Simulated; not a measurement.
# Lattice dynamics of BiCl3 (model cell, started as ReO3 type), part 3 of 3

Aim: the vibrations of BiCl3 (model cell, started as ReO3 type), their spectra, and whether the structure is stable.

DFT PBE, scalar-relativistic, plane waves, PAW.

So far. Step 3 (Relaxing to small forces for the phonons): The forces vanish by symmetry and the pressure is -0.007 GPa, within the tolerances set. The cell now holds 40.37 Å³/atom. Step 4 (Modes at Γ): Before it was imposed, the acoustic sum rule was missed by 7.2e-5 eV/Å² and the charge sum rule by 7.4e-4 e. Small misses are needed for a sound result but don't prove that mesh and cutoff are converged. The relaxed cell has a = 5.445 Å (conventional setting).

The structure was built from a prototype and need not be the compound's stable phase.

## (5) Response at finite wavevector

Stability and thermal properties need the whole zone. Linear response on a 2×2×2 q mesh gives force constants as far as a supercell of that size would, and the tensors from the zone-centre run are typed in so that the long-range dipole term is interpolated apart.

input.yaml

```yaml
crystal:
  lattice:
    - [5.4453001121, 0.0, 0.0]
    - [0.0, 5.4453001121, 0.0]
    - [0.0, 0.0, 5.4453001121]
  atoms:
    - { symbol: Bi, position: [0.0, 0.0, 0.0] }
    - { symbol: Cl, position: [0.5, 0.0, 0.0] }
    - { symbol: Cl, position: [0.0, 0.5, 0.0] }
    - { symbol: Cl, position: [0.0, 0.0, 0.5] }
kpoints:
  mp_grid: { grid: [4, 4, 4] }
hamiltonian:
  xc: pbe
scf:
  occupations: { method: fixed }
output:
  eigenvalues: true
phonons:
  method: dfpt
  qmesh: [2, 2, 2]
  temperatures: { t_max: 1000, t_step: 50 }
  qpath:
    path:
      - [[0.0, 0.0, 0.0], [0.0, 0.5, 0.0], [0.5, 0.5, 0.0], [0.0, 0.0, 0.0], [0.5, 0.5, 0.5], [0.0, 0.5, 0.0]]
      - [[0.5, 0.5, 0.5], [0.5, 0.5, 0.0]]
    npoints: 10
  non_analytic_term:
    high_frequency_dielectric_tensor: [[5.2808, 0.0, 0.0], [0.0, 5.2808, 0.0], [0.0, 0.0, 5.2808]]
    born_effective_charges:
      - { species: Bi, tensor: [[6.6036, 0.0, 0.0], [0.0, 6.6036, 0.0], [0.0, 0.0, 6.6036]] }
      - { species: Cl, tensor: [[-5.8668, 0.0, 0.0], [0.0, -0.3684, 0.0], [0.0, 0.0, -0.3684]] }
      - { species: Cl, tensor: [[-0.3684, 0.0, 0.0], [0.0, -5.8668, 0.0], [0.0, 0.0, -0.3684]] }
      - { species: Cl, tensor: [[-0.3684, 0.0, 0.0], [0.0, -0.3684, 0.0], [0.0, 0.0, -5.8668]] }
    source: "zone-centre run at this cell"
```

The run is started by

```bash
dft run input.yaml --threads 4 --pin off --max-ram 7168MiB --backend cpu --events-out ev --progress --plain --runs-dir out
```

Numbers of over 12 decimals in the logs are rounded to 6 here.

The program printed:

```text
[...]
Crystal: 4 atoms, lattice volume = 161.460 Å³
Basis set: ecut = 420 eV, 3119 PW (Γ), exchange–correlation on 80×80×80 points (8 copies of the dense FFT grid, shifted against one another)
Bands: 22, of which v1, the nominal top of the filled ones, is band 18 counted from 1 (17 counted from 0)
Symmetry: 48 space group operations
k-points: 10 of 64
[...]
SCF iter   1: F=—  HF=-15638.665288 eV  |F-HF|=—  |Δ(HF+E_count)|=         —  Δρ=1.53e-3  dr2=1.14e-2  ethr=1.77e-3  ⟨swp⟩=5.2  Hψ=973  notcnv=0  defer=15
[...]
SCF iter   9: F=-15638.666309 eV  HF=-15638.666309 eV  |F-HF|=7.28e-12  |Δ(HF+E_count)|=  1.09e-11  Δρ=9.01e-9  dr2=1.03e-13  ethr=1.00e-12  ⟨swp⟩=10.8  Hψ=1488  notcnv=0
SCF 1 converged in 9 iterations: F = -15638.666309 eV  dr2 = 1.03e-13
[...]
NSCF: frozen V_eff on 10 k-points
[...]
DFPT response loops at q = (0, 0, 0) (fractional): preconditioner auto → none (the input reference at scf.mixing.eps_inf says where Resta's filter doesn't serve); β = 0.50; Broyden in place of MSR1
[...]
SCF converged after 9 iterations
Free energy (F): -15638.666309 eV
[...]
Internal energy: -15638.666309 eV  (E = F + TS)
E sigma→0 (E₀):  -15638.666309 eV
Fermi energy:    0.563927 eV
[...]
--- Band table (eV; the first three rows and the last of 10) ---
  k-point 0: bands = [... 14 lower, -0.9445, -0.8968, -0.8968, -0.8968, 6.1039, 6.5240, 6.5240, 6.5240]
  k-point 1: bands = [... 14 lower, -0.9902, -0.9323, -0.9156, -0.9156, 4.7441, 6.1988, 6.1988, 6.5984]
  k-point 2: bands = [... 14 lower, -0.9672, -0.9448, -0.9160, -0.9160, 2.8725, 5.9900, 5.9900, 7.6647]
  k-point 9: bands = [... 14 lower, -0.4286, -0.4286, -0.4286, 0.5639, 1.8304, 1.8304, 1.8304, 7.4442]
--- Phonons (Γ-DFPT): 3 representative perturbations + reference (Σ response iterations 9) ---
  ASR residual: 3.503e-5 → 0.000e0 eV/Å²; symmetrization residual: 1.068e-5 eV/Å²
  ASR residual per site (eV/Å²): 2.51e-5 3.50e-5 3.50e-5 3.50e-5
[...]
--- Phonons (arbitrary-q DFPT): 4 irreducible q on the 2×2×2 mesh ---
  q = [0.0000, 0.0000, 0.0000] (star 1, of the zone-centre solve; hermiticity 1.35e-5, symmetrization 9.37e-12): -96.94 -96.94 -96.94 -0.00 0.00 0.00 2.59 2.59 2.59 39.40 39.40 39.40
  q = [0.0000, 0.0000, -0.5000] (star 3, 7 solved perturbations in 171 linear systems a pass and spin channel, the states on 27 of 64 k-point pairs; hermiticity 3.10e-6, symmetrization 8.28e-13): -93.86 -93.86 16.60 16.60 28.97 38.01 38.01 40.97 40.97 44.02 118.19 272.45
[...]
sum rule: each row above includes the acoustic sum rule's correction from the zone centre's row sums; it moved no ω² by more than (0.52 cm⁻¹)²
  mesh force constants: q→R imaginary residual 5.36e-47; ASR residual 3.503e-5 → 0.000e0 eV/Å²; symmetrization residual 4.441e-15 eV/Å²
  interpolated dispersion: 63 rows × 12 modes
  density of states and harmonic sums: on the 12×12×12 q-mesh, interpolated from the force constants of a 2×2×2 supercell (with the dipole–dipole term of supplied tensors)
  largest difference from the sums on the solved wave vectors: F 1.61e-1 eV, S 1.61e-4 and C_V 3.23e-5 eV/K
  zero-point energy: 0.053069 eV/cell   skipped modes (ω ≤ 0): 221, of them read as no rigid motion or as one in doubt: 218 (2.628e0 modes/cell left out, lowest -96.94 cm⁻¹)   left out of the sums: 2.19e-1 of the cell's modes: C_V's classical limit lies that fraction below 3 k_B per atom; for a crystal, a wire or a layer, F and S can be off by more, and a phonons.interpolated_qmesh denser along its periods is the remedy for the sampling
```

Run time: 40 s. Hardware: 4 threads of Arm Neoverse V2, shared host; peak memory 0.72 GiB; 2.5 min of CPU time.

Numbers from this step:

| Item | Value |
| --- | --- |
| sum-rule residual before enforcement | 3.50e-5 eV/Å² |
| lowest frequency on the path | -96.94 cm⁻¹ |
| highest frequency on the path or at a solved wavevector | 295.6 cm⁻¹ |
| lowest mode on the q mesh (acoustic modes at Γ apart) | -96.94 cm⁻¹ |

Frequencies (cm⁻¹) solved at each irreducible wavevector; negative means imaginary. Frequencies by wavevector, by row:

```
q in reciprocal lattice units  star  mode 1  mode 2  mode 3  mode 4  mode 10  mode 11  mode 12
                        0 0 0     1   -96.9   -96.9   -96.9       0     39.4     39.4     39.4
                     0 0 -0.5     3   -93.9   -93.9    16.6    16.6       44    118.2    272.4
                  0 -0.5 -0.5     3   -90.6   -42.8    36.5    36.5    117.1    213.8    285.3
               -0.5 -0.5 -0.5     1     -43     -43     -43    74.1    212.4    212.4    295.6
```

Interpolated from a 2×2×2 q mesh, with the LO-TO term (at Γ the limit along the path; where Γ stands inside the path, tables give the limit on arrival). The phonon branches at the labelled points (cm⁻¹):

```
    point  branch 1  branch 2  branch 3  branch 4  branch 9  branch 10  branch 11  branch 12
        Γ       -97       -97         0         0        33         39         39        244
  halfway       -95       -95        12        12        41         41         87        258
        X       -94       -94        17        17        41         44        118        272
  halfway       -92       -31        28        29        71        116        156        273
        M       -91       -43        36        36       117        117        214        285
  halfway       -94       -26        25        26        56         88        138        252
        Γ       -97       -97         0         0        33         39         39        244
  halfway       -27       -24       -24        54        88        141        141        250
        R       -43       -43       -43        74       118        212        212        296
  halfway       -33       -28       -24        56       117        144        166        274
        X       -94       -94        17        17        41         44        118        272
jump to R       -43       -43       -43        74       118        212        212        296
  halfway       -43       -31       -31        65       118        153        213        286
        M       -91       -43        36        36       117        117        214        285
```

Tetrahedra on a 12×12×12 mesh, mean over bins of 5 cm-1. Interpolated from a 2×2×2 q mesh. Phonon density of states against wavenumber; read off at these points:

```
wavenumber (cm⁻¹)  phonon density of states (1/cm⁻¹/cell)
              -98                                 0.00361
              -88                                  0.0289
              -78                                  0.0215
              -68                                  0.0113
              -52                                  0.0104
              -42                                  0.0341
              -32                                  0.0635
              -28                                  0.0751
              -22                                  0.0363
              -12                                  0.0217
               -2                                  0.0176
                8                                   0.015
               18                                  0.0599
               22                                   0.124
               32                                  0.0722
               42                                   0.106
               52                                  0.0991
               62                                  0.0895
               72                                  0.0762
               82                                  0.0268
               92                                  0.0312
              108                                  0.0459
              112                                  0.0674
              118                                  0.0581
              128                                  0.0103
              138                                 0.00985
              148                                  0.0103
              158                                  0.0101
              168                                 0.00936
              182                                 0.00974
              192                                  0.0118
              202                                  0.0104
              212                                  0.0043
              222                                  3.0e-5
              232                                  3.0e-5
              242                                 0.00734
              252                                  0.0149
              268                                  0.0314
              272                                  0.0433
              278                                  0.0227
              288                                 0.00506
              298                                  1.0e-5
```

The partial phonon density of states has structure finer than the step of the table below, so its rows give means over 10 cm⁻¹, whole bins alone (the curve runs from -107 to 312 cm⁻¹). Peaks (cm⁻¹: height): Bi -72.7: 0.0160, 38.1: 0.0301, 59.2: 0.0267, 80.2: 0.0324, 104.0: 0.0411, 114.5: 0.0650; Cl -33.1: 0.0638, -19.9: 0.0589, 19.6: 0.0901, 40.7: 0.0868, 59.2: 0.0964, 164.6: 0.0257, 272.7: 0.0380.

Phonopy on the run's constants, 11x11x11 mesh, Gaussian sigma 3.0 cm-1. Interpolated from a 2×2×2 q mesh. Table of partial phonon density of states by wavenumber; means over each step; values in 1/cm⁻¹/cell:

```
wavenumber (cm⁻¹)       Bi       Cl
             -100  0.00255  0.00770
              -90  0.00506   0.0139
              -80  0.00740   0.0118
              -70   0.0118   0.0165
              -60  0.00146  0.00177
              -50  0.00168  0.00460
              -40  0.00155   0.0416
              -30  0.00294   0.0558
              -20  0.00137   0.0486
              -10   3.8e-4   0.0116
                0   6.6e-4  0.00573
               10  0.00420   0.0242
               20   0.0112   0.0761
               30   0.0191   0.0606
               40   0.0242   0.0799
               50   0.0110   0.0734
               60   0.0212   0.0854
               70   0.0136   0.0579
               80   0.0273   0.0109
               90   0.0112  0.00218
              100   0.0332  0.00934
              110   0.0430   0.0128
              120   0.0364   0.0153
              130  0.00195  0.00437
              140   1.1e-4   5.1e-4
              150   5.4e-4  0.00619
              160   7.4e-4   0.0135
              170   5.9e-4   0.0147
              180   4.6e-5  0.00218
              190   2.1e-4   0.0103
              200   1.5e-4   0.0141
              210   2.6e-5  0.00871
              220   1.1e-6   8.1e-4
              230   8.5e-6   5.9e-5
              240   6.1e-4  0.00483
              250  0.00112   0.0140
              260   6.5e-4   0.0187
              270   4.8e-4   0.0329
              280   1.5e-4   0.0207
              290   1.8e-5  0.00534
              300        0   2.8e-4
```

Symmetry leaves 4 wavevectors to solve. The lowest mode among them, the acoustic zeros apart, lies at Γ and is imaginary, 96.9i cm⁻¹, so the energy falls along it.

## (6) Another isotope

An isotope changes the mass and not the force constants, so no new electronic calculation is needed; the shifts show which modes move this element.

The same force constants with the mass of Cl changed from 35.450 to 36.966 u (phonopy, no LO-TO term). Both lists are sorted by frequency; levels can cross, so a row need not hold one and the same mode. Modes under 3 cm⁻¹ are left out. Isotope shifts, by row, the first 40 of 42 rows:

```
             q  rank  natural mass (cm⁻¹)  changed mass (cm⁻¹)
         0 0 0     1               -96.94               -95.41
         0 0 0     2               -96.94               -95.41
         0 0 0     3               -96.94               -95.41
         0 0 0    10                 39.4                38.67
         0 0 0    11                 39.4                38.67
         0 0 0    12                 39.4                38.67
      0 0 -0.5     1               -93.86               -92.41
      0 0 -0.5     2               -93.86               -92.41
      0 0 -0.5     3                 16.6                16.37
      0 0 -0.5     4                 16.6                16.37
      0 0 -0.5     5                28.97                28.37
      0 0 -0.5     6                38.01                37.54
      0 0 -0.5     7                38.01                37.54
      0 0 -0.5     8                40.97                40.12
      0 0 -0.5     9                40.97                40.12
      0 0 -0.5    10                44.02                43.13
      0 0 -0.5    11                118.2                118.1
      0 0 -0.5    12                272.4                266.8
   0 -0.5 -0.5     1                -90.6               -89.23
   0 -0.5 -0.5     2               -42.84               -41.95
   0 -0.5 -0.5     3                36.47                35.72
   0 -0.5 -0.5     4                36.47                35.72
   0 -0.5 -0.5     5                40.26                39.43
   0 -0.5 -0.5     6                40.26                39.43
   0 -0.5 -0.5     7                40.36                40.13
   0 -0.5 -0.5     8                75.37                73.81
   0 -0.5 -0.5     9                117.1                117.1
   0 -0.5 -0.5    10                117.1                117.1
   0 -0.5 -0.5    11                213.8                209.4
   0 -0.5 -0.5    12                285.3                279.4
-0.5 -0.5 -0.5     1               -42.98               -42.09
-0.5 -0.5 -0.5     2               -42.98               -42.09
-0.5 -0.5 -0.5     3               -42.98               -42.09
-0.5 -0.5 -0.5     4                74.06                72.53
-0.5 -0.5 -0.5     5                74.06                72.53
-0.5 -0.5 -0.5     6                74.06                72.53
-0.5 -0.5 -0.5     7                118.3                118.3
-0.5 -0.5 -0.5     8                118.3                118.3
-0.5 -0.5 -0.5     9                118.3                118.3
-0.5 -0.5 -0.5    10                212.4                  208
```

A mode of this element alone would shift by -2.07 %. The highest zone-centre frequency without the field goes from 39.4 to 38.7 cm⁻¹ (-1.9 %).

## (7) Summary of results

- space group after relaxation (within 0.01 Å): Pm-3m
- volume per atom: 40.4 Å³
- gap on the k-mesh: 1.27 eV
- highest optical mode at the zone centre (no LO-TO term): 39.4 cm⁻¹
- top of the zone-centre spectrum with the field: 244 cm⁻¹
- lowest optical zone-centre mode: -96.9 cm⁻¹
- mean high-frequency dielectric constant: 5.28
- largest Born charge (third of the trace): 6.60 e
- lowest mode on the q mesh (acoustic modes at Γ apart): -96.9 cm⁻¹
- highest frequency on the path or at a solved wavevector: 296 cm⁻¹
- imaginary modes on the 2×2×2 q mesh: yes

In words: Modes are clearly imaginary (beyond 10i cm⁻¹) at 4 of the 4 irreducible wavevectors, most at Γ (96.9i cm⁻¹), so this structure is not a minimum of the energy. Without the field, the optical modes at Γ span -97 to 39 cm⁻¹ (negative means imaginary). The highest mode in this list at Γ, 39.4 cm⁻¹, is mostly motion of Cl (90 % of the kinetic energy). With the macroscopic field of the longitudinal modes the top of the zone-centre spectrum lies at 244 cm⁻¹, against 39 cm⁻¹ without it. Among the real modes, the strongest infrared line is at 39 cm⁻¹. With the field response the log warns that the k mesh is coarse for the force constants too, so the frequencies may not be converged. In at least one run the field response is not settled by the k meshes in reach, so its dielectric tensor, Born charges and longitudinal modes are rough. Spin-orbit coupling is left out, which can matter for the heavy elements here. The starting cell was built on a prototype and not taken from a measurement, so the phase need not exist. These are harmonic frequencies at zero temperature: anharmonic shifts, linewidths and thermal expansion are left out.

[Logs are printed without paths, hosts, clocks, repeated set-up lines and the standing remarks that a program may print on its own settings, such as how far it seeks lower states.]

[Hosts, paths, dates, database ids (printed as entryN), source tags and the programs' standing remarks are cut or masked in the printed files.]
